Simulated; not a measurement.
## P (honeycomb bilayer): band gap by G0W0 on PBE

Wanted: the gap of P (honeycomb bilayer) with a many-body correction, and the time that it takes.

Method: PBE, then G0W0 on it, plane waves, PAW.

### 1. The structure

The cell holds 4 atoms: 4 P. Cell: a = 3.280 Å, b = 3.280 Å, c = 38.800 Å, α = 90.0°, β = 90.0°, γ = 120.0°. Regions: layer 1 (P-hc), 2 atoms (2 P); layer 2 (P-hc), 2 atoms (2 P). Vacuum lies along c.

The start is a generated structure, not a measured one. At the settings of the band run the largest force is still 0.11 eV/Å. The Coulomb interaction is cut off across the vacuum.

### 2. Relaxing the structure

The structure is relaxed first.

This step: DFT, PBE-D3(BJ), plane waves, PAW; PAW set soft_1.

Input file input.yaml:

```yaml
crystal:
  lattice:
    - [3.28, 0.0, 0.0]
    - [-1.64, 2.8405633244, 0.0]
    - [0.0, 0.0, 38.8]
  atoms:
    - { symbol: P, position: [0.3333333333, 0.6666666667, 0.4574742268] }
    - { symbol: P, position: [0.6666666667, 0.3333333333, 0.4255154639] }
    - { symbol: P, position: [0.3333333333, 0.6666666667, 0.5744845361] }
    - { symbol: P, position: [0.6666666667, 0.3333333333, 0.5425257732] }
  periodic: [true, true, false]
kpoints:
  mp_grid: { grid: [9, 9, 1] }
hamiltonian:
  xc: pbe
  dispersion: d3bj
  pseudopotentials: { kind: paw, paw: { folder: soft_1 } }
scf:
  occupations: { method: fermi_dirac, width: 0.02 }
relax:
  f_tol: 0.01
  max_steps: 100
  cell: {}
```

Command:

```sh
$ dft run input.yaml --threads 3 --pin off --max-ram 92160MiB --backend cuda --events-out ev --progress --plain --runs-dir out --devices 1 --max-vram 13GiB
```

Numbers of over 12 decimals in the logs are rounded to 6 here.

Log:

```text
GPUs: using 1 of 1 available (devices: 1).
Engine: dft, x86_64-unknown-linux-gnu
Pseudopotentials: kind: paw
Pseudopotential: P, paw, valence charge 5, recommended cutoff 420 eV (normal), soft_1/P.paw
Functional definition: PBE
  parameter kappa = 0.804
  parameter beta = 0.066725
  exchange = pbe_x(kappa = kappa, mu = beta*pi^2/3)
  correlation = pbe_c(beta = beta)
device memory: the entry about to start is reckoned to put 1.4 GiB on a device that reports 66.2 GiB free (of which the cap on the GPU budget leaves the run 13.0 GiB)
GPU FFT provider: cuFFT
GPU libraries: cuBLAS 13.8.2, cuFFT 12.4.0, cuSOLVER 12.3.4
Crystal: 4 atoms, lattice volume = 361.501 Å³
Basis set: ecut = 420 eV, 7185 PW (Γ), exchange–correlation on 48×48×540 points (8 copies of the dense FFT grid, shifted against one another)
Bands: 14, of which v1, the nominal top of the filled ones, is band 10 counted from 1 (9 counted from 0)
Symmetry: 12 space group operations
Space group: P-3m1 (ITA 164), of the structure as read, at distance tolerance 7.1e-5 Å
k-points: 12 of 81
Non-local potential: P, projectors of the file, l = 0: 2, l = 1: 2, l = 2: 1
PAW form: soft (Blöchl's): semilocal exchange-correlation on the pseudo side does not see the compensation charge
PAW one-centre angular grid: P, 110 points (default); XC on 64 Gauss nodes
Initial density: superposition of atomic densities (neutral atoms: chi_scale 0, normalization atom)
Initial wavefunctions: pseudopotential atomic-orbital guess
GPU buffer pool allocated for 155520 grid points (all kernels)
GPU transforms: local potential and band sums: pruned to the plane-wave sphere, on 24×24×270
Functional: x = pbe(κ = 0.804, μ = 0.219515), c = pbe(β = 0.066725)
SCF iter   1: F=—  HF=-3023.852131 eV  |F-HF|=—  |Δ(HF+E_count)|=         —  Δρ=1.77e-2  dr2=8.36e-1  ethr=3.10e-3  ⟨swp⟩=16.0  Hψ=2089  notcnv=0
preconditioner: auto → Resta (q_TF=auto, 1.684 Å⁻¹)  ε∞=2.0  [insulator: Δε(μ)=1.176 eV  Ē_g=8.859 eV  σ=0.020 eV  W_gap=1.00  n_scr=20 (ndim 8)  ℏωp=8.7 eV  f_vac=0.729  D(μ)=0.00/eV (n_scr^D=0)  ε∞_Penn≈2.0  vacuum switching on, ρ_ref=5.7e-3 e/Å³]
SCF iter   2: F=—  HF=-3023.693209 eV  |F-HF|=—  |Δ(HF+E_count)|=   1.59e-1  Δρ=9.14e-3  dr2=2.19e-1  ethr=3.10e-3  ⟨swp⟩=1.2  Hψ=266  notcnv=0
SCF iter   3: F=—  HF=-3023.666047 eV  |F-HF|=—  |Δ(HF+E_count)|=   2.72e-2  Δρ=1.61e-3  dr2=5.14e-2  ethr=1.10e-3  ⟨swp⟩=3.6  Hψ=403  notcnv=0
SCF iter   4: F=—  HF=-3023.658244 eV  |F-HF|=—  |Δ(HF+E_count)|=   7.80e-3  Δρ=8.99e-4  dr2=3.23e-3  ethr=2.57e-4  ⟨swp⟩=3.1  Hψ=342  notcnv=0
SCF iter   5: F=—  HF=-3023.660189 eV  |F-HF|=—  |Δ(HF+E_count)|=   1.94e-3  Δρ=1.02e-3  dr2=6.33e-3  ethr=1.61e-5  ⟨swp⟩=4.0  Hψ=489  notcnv=0
SCF iter   6: F=—  HF=-3023.657781 eV  |F-HF|=—  |Δ(HF+E_count)|=   2.41e-3  Δρ=9.13e-5  dr2=1.03e-4  ethr=1.61e-5  ⟨swp⟩=3.6  Hψ=440  notcnv=0
SCF iter   7: F=—  HF=-3023.657849 eV  |F-HF|=—  |Δ(HF+E_count)|=   6.80e-5  Δρ=3.45e-5  dr2=1.69e-5  ethr=5.13e-7  ⟨swp⟩=3.6  Hψ=386  notcnv=0
SCF iter   8: F=—  HF=-3023.657867 eV  |F-HF|=—  |Δ(HF+E_count)|=   1.77e-5  Δρ=7.34e-6  dr2=3.59e-7  ethr=8.44e-8  ⟨swp⟩=2.6  Hψ=287  notcnv=0
SCF iter   9: F=-3023.657867 eV  HF=-3023.657867 eV  |F-HF|=6.82e-9  |Δ(HF+E_count)|=   1.05e-7  Δρ=1.41e-6  dr2=1.11e-8  ethr=5.00e-10  ⟨swp⟩=7.8  Hψ=942  notcnv=0
SCF 1 converged in 9 iterations: F = -3023.657867 eV  dr2 = 1.11e-8
  greatest PAW one-centre occupation: 0.816 electrons in one spin orbital (limit 2), on the P atom at site 2 (counted from 0), in its partial waves of l = 0
relax step   1: F+E_penalty+E_count = -3023.65786658 eV  Δ(F+E_penalty+E_count) = +0.000e0 eV  max|allowed force component| = 2.752e-2 eV/Å  Δτ_max = 0.0000 Å  P = -1.419 N/m  Ω = 361.501 Å³  fix = [c, alpha, beta]  reactions: c -0.000 N/m  (9 SCF iters, dr2 threshold 1.00e-7 eV, accepted)
[...]
relax step   2: F+E_penalty+E_count = -3023.65856076 eV  Δ(F+E_penalty+E_count) = -6.942e-4 eV  max|allowed force component| = 2.815e-1 eV/Å  Δτ_max = 0.1901 Å  P = +0.048 N/m  Ω = 355.188 Å³  energy of the carried Pulay correction = +5.306e-5 eV  fix = [c, alpha, beta]  reactions: c +0.000 N/m  (7 SCF iters, dr2 threshold 4.00e-7 eV, accepted)
[...]
relax step   3: F+E_penalty+E_count = -3023.66825635 eV  Δ(F+E_penalty+E_count) = -9.696e-3 eV  max|allowed force component| = 4.659e-2 eV/Å  Δτ_max = 0.1315 Å  P = -0.037 N/m  Ω = 355.708 Å³  energy of the carried Pulay correction = +4.865e-5 eV  fix = [c, alpha, beta]  reactions: c -0.000 N/m  (6 SCF iters, dr2 threshold 4.00e-7 eV, accepted)
[...]
relax step   4: F+E_penalty+E_count = -3023.66890595 eV  Δ(F+E_penalty+E_count) = -6.496e-4 eV  max|allowed force component| = 2.163e-2 eV/Å  Δτ_max = 0.0305 Å  P = -0.094 N/m  Ω = 356.379 Å³  energy of the carried Pulay correction = +4.298e-5 eV  fix = [c, alpha, beta]  reactions: c -0.000 N/m  (6 SCF iters, dr2 threshold 1.36e-7 eV, accepted)
[...]
relax step   5: F+E_penalty+E_count = -3023.66899086 eV  Δ(F+E_penalty+E_count) = -8.491e-5 eV  max|allowed force component| = 1.083e-3 eV/Å  Δτ_max = 0.0051 Å  P = -0.030 N/m  Ω = 356.043 Å³  energy of the carried Pulay correction = +4.582e-5 eV  fix = [c, alpha, beta]  reactions: c -0.000 N/m  (6 SCF iters, dr2 threshold 2.92e-8 eV, accepted)
[...]
relax step   6: F+E_penalty+E_count = -3023.66894794 eV  Δ(F+E_penalty+E_count) = +4.292e-5 eV  max|allowed force component| = 1.068e-3 eV/Å  Δτ_max = 0.0000 Å  P = -0.031 N/m  Ω = 356.043 Å³  fix = [c, alpha, beta]  reactions: c -0.000 N/m  stress off target by 3.09e-2 N/m on what of the cell is left free  SCF on the basis re-selected at this cell (its energy is not comparable with the rows above)  (6 SCF iters)
basis re-selected at this cell: Δ(F+E_penalty+E_count) = +4.292e-5 eV, ΔP = -0.001 N/m vs the last step (what re-selecting the basis moved, of the pressure what is left beyond the Pulay correction that the steps carried, after the strain that the cell walked since its last selection, with what the two solves' SCF thresholds leave and, on support functions, any second-order correction that the steps lacked; it is no m [...]
SCF converged after 6 iterations
Free energy (F): -3023.668948 eV
Harris-Foulkes:  -3023.668948 eV  (|F-HF|=2.55e-11)
Internal energy: -3023.668948 eV  (E = F + TS)
E sigma→0 (E₀):  -3023.668948 eV
Fermi energy:    -5.013983 eV
--- Per-component energies (eV) ---
  E_band       = -228.682606
  E_kinetic    = 272.069903
  E_local      = -27929.130668  (includes V_loc(G=0)·N_el)
  E_nonlocal   = 130.800638
  E_hartree    = 13785.069004
  E_xc         = -289.838252
  E_vxc        = -241.691703  (∫ρ·V_xc dr)
  E_paw        = -2232.685137  (= ΣΔE_a)
  E_vpaw       = -30.868831  (= ΣTr[D̂ρ^β])
  E_aug_tail   = -0.000001  (compensation charges beyond the density's cutoff)
  E_ewald      = 13241.140164
  E_disp       = -1.094599  (pairwise vdW)
  E_smearing   = -0.000000  (= −TS)
  E_closure    = -0.000000  (closes the sum)
  Σ components = -3023.668948   (vs F -3023.668948, Δ=0.00e0)
--- Forces (eV/Å), atoms counted from 1 ---
  atom   1  P      0.00000000    -0.00000000     0.00106783
  atom   2  P      0.00000000     0.00000000    -0.00056230
  atom   3  P     -0.00000000    -0.00000000     0.00056230
  atom   4  P     -0.00000000     0.00000000    -0.00106783
  max |Σ_I F_I| component: 3.70e-17 eV/Å
--- 2D stress c σ (N/m, compression-positive) ---
       -0.030922      -0.000000      -0.000000
       -0.000000      -0.030922      -0.000000
       -0.000000      -0.000000      -0.000000
  P = ½ c Tr σ = -0.0309 N/m
--- Band table (eV; the first three rows and the last of 12) ---
  k-point 0: bands = [... 6 lower, -6.2695, -6.2147, -6.2147, -5.5881, -2.2290, -2.2290, -2.2136, -2.2048]
  k-point 1: bands = [... 6 lower, -7.2123, -6.6972, -6.6363, -5.5137, -2.7576, -2.6925, -1.7076, -1.6621]
  k-point 2: bands = [... 6 lower, -7.4698, -7.4017, -6.8692, -5.5772, -3.7651, -3.5340, -1.0399, -0.9557]
  k-point 11: bands = [... 6 lower, -8.3237, -8.3237, -7.6472, -7.6472, -4.5641, -3.6610, -1.2993, -1.2993]
--- Relaxed structure (5 steps of the walk, 5 accepted, 1 SCFs on fresh bases) ---
  F+E_penalty+E_count = -3023.66894794 eV   max|allowed force component| = 1.068e-3 eV/Å   (the final SCF, on the basis selected at the relaxed cell)
  cell:  # Å, volume = 356.0430 Å³
    - [3.255143, 0.0, 0]
    - [-1.627571, 2.819036, 0]
    - [0, 0, 38.8]
  atoms:
    - { symbol: P, position: [0.333333, 0.666667, 0.459787] }
    - { symbol: P, position: [0.666667, 0.333333, 0.427704] }
    - { symbol: P, position: [0.333333, 0.666667, 0.572296] }
    - { symbol: P, position: [0.666667, 0.333333, 0.540213] }
```

Elapsed: 16 s, on 1 × NVIDIA H100 80GB HBM3 (shared by 6 runs) with 3 threads of AMD EPYC 7R13 (Zen 3), shared host; peak memory 0.95 GiB.

The steps of the relaxation:

```tsv
step	energy less that of the first step (eV)	largest force component (eV/Å)	volume (Å³)
1	0.0000	0.0275	361.50
2	-0.0007	0.2815	355.19
3	-0.0104	0.0466	355.71
4	-0.0110	0.0216	356.38
5	-0.0111	0.0011	356.04
6*	-0.0111	0.0011	356.04
```

Relaxation steps marked * repeat the geometry before them on a plane-wave basis chosen anew for their cell, so energy and pressure can jump there.

Forces are held to the 12 operations that the run works with; a distortion that breaks them can't arise in this run.

```tsv
cell as run	before	after	change
a (Å)	3.280	3.255	-0.8 %
b (Å)	3.280	3.255	-0.8 %
```

The atoms that moved most (Å, along periodic axes as changes of fractional coordinates times the final cell, across vacuum about the mean position):

```tsv
atom	dx	dy	dz	length
P1	0.000	0.000	0.090	0.090
P4	0.000	0.000	-0.090	0.090
P3	0.000	0.000	-0.085	0.085
P2	0.000	0.000	0.085	0.085
```

The relaxed structure:

```xyz
4
Lattice="3.2551 0.0000 0.0000 -1.6276 2.8190 0.0000 0.0000 0.0000 38.8000" Properties=species:S:1:pos:R:3
P     0.0000    1.8794   17.8397
P     1.6276    0.9397   16.5949
P     0.0000    1.8794   22.2051
P     1.6276    0.9397   20.9603
```

The program's warnings for this run: band table not solved further.

### 3. Bands along the symmetry lines

Levels along a band path and on the mesh show where this functional puts the band edges.

This step: DFT, PBE, plane waves, PAW; PAW set soft_1.

The cell differs from the one that the last finished run ended in (c 38.800 → 34.400 Å).

Input file input.yaml:

```yaml
crystal:
  lattice:
    - [3.2551426215, 0.0, 0.0]
    - [-1.6275713108, 2.8190362032, 0.0]
    - [0.0, 0.0, 34.4]
  atoms:
    - { symbol: P, position: [0.3333333333, 0.6666666667, 0.4546438761] }
    - { symbol: P, position: [0.6666666667, 0.3333333333, 0.4184564772] }
    - { symbol: P, position: [0.3333333333, 0.6666666667, 0.5815435228] }
    - { symbol: P, position: [0.6666666667, 0.3333333333, 0.5453561239] }
  periodic: [true, true, false]
kpoints:
  mp_grid: { grid: [6, 6, 1] }
  band_path:
    path:
      - [0, 0, 0]
      - [0.5, 0, 0]
      - [0.3333333333333, 0.3333333333333, 0]
      - [0, 0, 0]
    npoints: 10
hamiltonian:
  xc: pbe
  pseudopotentials: { kind: paw, paw: { folder: soft_1 } }
scf:
  occupations: { method: fermi_dirac, width: 0.02 }
  n_extra_bands: 5
output:
  eigenvalues: true
  forces: true
  stress: true
  write_density: true
  write_potential: true
  elf: true
  volumetric_format: npy
```

Log:

```text
[...]
GPUs: using 1 of 1 available (devices: 1).
[...]
GPU FFT provider: cuFFT
GPU libraries: cuBLAS 13.8.2, cuFFT 12.4.0, cuSOLVER 12.3.4
Crystal: 4 atoms, lattice volume = 315.667 Å³
Basis set: ecut = 420 eV, 6283 PW (Γ), exchange–correlation on 48×48×480 points (8 copies of the dense FFT grid, shifted against one another)
Bands: 15, of which v1, the nominal top of the filled ones, is band 10 counted from 1 (9 counted from 0)
Symmetry: 12 space group operations
[...]
k-points: 7 of 36
[...]
GPU buffer pool allocated for 138240 grid points (all kernels)
[...]
SCF iter   1: F=—  HF=-3022.733799 eV  |F-HF|=—  |Δ(HF+E_count)|=         —  Δρ=1.92e-2  dr2=8.74e-1  ethr=3.10e-3  ⟨swp⟩=16.6  Hψ=1358  notcnv=0
[...]
SCF iter   8: F=-3022.525950 eV  HF=-3022.525950 eV  |F-HF|=3.88e-9  |Δ(HF+E_count)|=   1.01e-7  Δρ=3.41e-6  dr2=4.78e-8  ethr=5.00e-10  ⟨swp⟩=21.7  Hψ=1438  notcnv=0
SCF 1 converged in 8 iterations: F = -3022.525950 eV  dr2 = 4.78e-8
[...]
NSCF: frozen V_eff on 31 k-points, pencils in batches of 32, up to order 68
SCF converged after 8 iterations
Free energy (F): -3022.525950 eV
[...]
Internal energy: -3022.525950 eV  (E = F + TS)
E sigma→0 (E₀):  -3022.525950 eV
Fermi energy:    -5.012939 eV
[...]
--- Forces (eV/Å), atoms counted from 1 ---
  atom   1  P      0.00000000     0.00000000    -0.10923139
  atom   2  P     -0.00000000     0.00000000    -0.04941221
  atom   3  P      0.00000000    -0.00000000     0.04941221
  atom   4  P     -0.00000000    -0.00000000     0.10923139
  max |Σ_I F_I| component: 5.55e-17 eV/Å
--- 2D stress c σ (N/m, compression-positive) ---
        2.223968       0.000000       0.000000
        0.000000       2.223968       0.000000
        0.000000       0.000000       0.000000
  P = ½ c Tr σ = 2.2240 N/m
--- Band table (eV; the first three rows and the last of 7) ---
  k-point 0: bands = [... 6 lower, -6.2621, -6.2073, -6.2073, -5.5836, -2.2235, -2.2235, -2.2071, -2.1993, ... 1 higher]
  k-point 1: bands = [... 6 lower, -7.0752, -7.0625, -7.0102, -5.4874, -3.2511, -3.1276, -1.3066 (-1.3066°), -1.1805, ... 1 higher]
  k-point 2: bands = [... 6 lower, -8.0960, -8.0240, -6.6446, -6.4064, -4.4635, -3.8930, -2.2334, -1.7274, ... 1 higher]
  k-point 6: bands = [... 6 lower, -8.3187, -8.3187, -7.6417, -7.6417, -4.5600, -3.6563, -1.2952, -1.2952, ... 1 higher]
  ° read free of the cell's end (the report's vacuum.weakly_bound_levels)
```

Run time: 9.9 s. Hardware: 1 × NVIDIA H100 80GB HBM3 (shared by 6 runs) with 3 threads; peak memory 0.97 GiB; 5.7 s of CPU time.

Numbers from this step:

| Property | Result |
| --- | --- |
| filled bands | 10 |
| gap | 0.9186 eV |
| valence top at | k = (0.100, 0.100, 0.000) |
| conduction bottom at | K |
| least direct gap | 1.701 eV |
| cell height | 34.4 Å |
| thickness between outer atoms | 5.610 Å |
| ionisation potential (top face) | 5.479 eV |
| electron affinity (top face) | 4.560 eV |

Over mesh and path the gap is 0.919 eV, from k = (0.100, 0.100, 0.000) to k = (0.333, 0.333, 0.000). The least direct gap found is 1.701 eV, at k = (0.250, 0.000, 0.000). On the 6×6×1 mesh alone the same run gives 0.927 eV, so that mesh misses an edge of PBE: 0.927 − 0.919 = +0.008 eV.

Electronic bands along the path, in eV, zero at the top of the highest nominally filled band:

```tsv
point	band 7	band 8	band 9	band 10	band 11	band 12	band 13	band 14
Γ	-0.78	-0.73	-0.73	-0.10	3.26	3.26	3.27	3.28
halfway	-2.17	-2.10	-1.29	-0.21	1.49	1.80	4.21	4.51
M	-3.00	-2.93	-2.46	-1.85	1.19	1.34	2.40	3.47
halfway	-3.64	-2.93	-2.39	-1.79	2.01	2.29	3.38	3.82
K	-2.84	-2.84	-2.16	-2.16	0.92	1.82	4.18	4.18
halfway	-3.49	-3.40	-1.15	-0.30	2.76	3.10	3.35	3.80
Γ	-0.78	-0.73	-0.73	-0.10	3.26	3.26	3.27	3.28
```

Valence density in the ca plane at fractional y = 0.333, with atoms of P within 0.2 Å of it. It is the smooth field of the valence electrons, not physical close to the nuclei.

Values in e/Å³, 5 rows by 16 columns, each cell a mean:
```
0.00 0.00 0.00 0.02 0.27 0.59 0.41 0.10 0.13 0.53 0.54 0.17 0.03 0.00 0.00 0.00
0.00 0.00 0.00 0.03 0.45 0.35 0.39 0.06 0.21 0.48 0.46 0.12 0.02 0.00 0.00 0.00
0.00 0.00 0.00 0.02 0.28 0.59 0.41 0.10 0.13 0.53 0.55 0.17 0.03 0.00 0.00 0.00
0.00 0.00 0.00 0.01 0.07 0.27 0.39 0.19 0.06 0.19 0.38 0.29 0.05 0.00 0.00 0.00
0.00 0.00 0.00 0.01 0.07 0.26 0.39 0.19 0.05 0.18 0.37 0.29 0.05 0.00 0.00 0.00
```
Columns run along c (16.0 Å, from fractional 0.26 to 0.73 of the cell), rows up along a (3.3 Å). Atoms in or near the plane, at fractional coordinates: P at (0.42, 0.67), P at (0.55, 0.67).

ELF in the ca plane at fractional y = 0.333, with atoms of P within 0.2 Å of it. It is the smooth field of the valence electrons, not physical close to the nuclei.

Values, 5 rows by 16 columns, each cell a mean:
```
0.00 0.00 0.04 0.48 0.88 0.65 0.59 0.20 0.45 0.74 0.67 0.35 0.11 0.01 0.00 0.00
0.00 0.00 0.10 0.72 0.96 0.16 0.41 0.06 0.63 0.47 0.34 0.15 0.02 0.00 0.00 0.00
0.00 0.00 0.04 0.50 0.89 0.64 0.59 0.20 0.46 0.73 0.66 0.35 0.12 0.01 0.00 0.00
0.00 0.00 0.00 0.07 0.29 0.47 0.64 0.60 0.13 0.39 0.60 0.68 0.49 0.07 0.00 0.00
0.00 0.00 0.00 0.06 0.26 0.45 0.63 0.61 0.12 0.36 0.59 0.69 0.51 0.07 0.00 0.00
```
Columns run along c (16.0 Å, from fractional 0.26 to 0.73 of the cell), rows up along a (3.3 Å). Atoms in or near the plane, at fractional coordinates: P at (0.42, 0.67), P at (0.55, 0.67).

[end of part 1 of 2]

[Paths, hosts, dates, memory and timing lines, banners, echoed tables and standing remarks are left out of the program output.]

[Logs are printed without paths, hosts, clocks, repeated set-up lines and the standing remarks that a program may print on its own settings, such as how far it seeks lower states.]

[Runs of the session that timed out or met a known fault of the program may be left out.]

[Cells called generated may have been cut or substituted from an entry of the Crystallography Open Database or the Materials Project.]

[Hosts, paths, dates, database ids (printed as entryN), source tags and the programs' standing remarks are cut or masked in the printed files.]
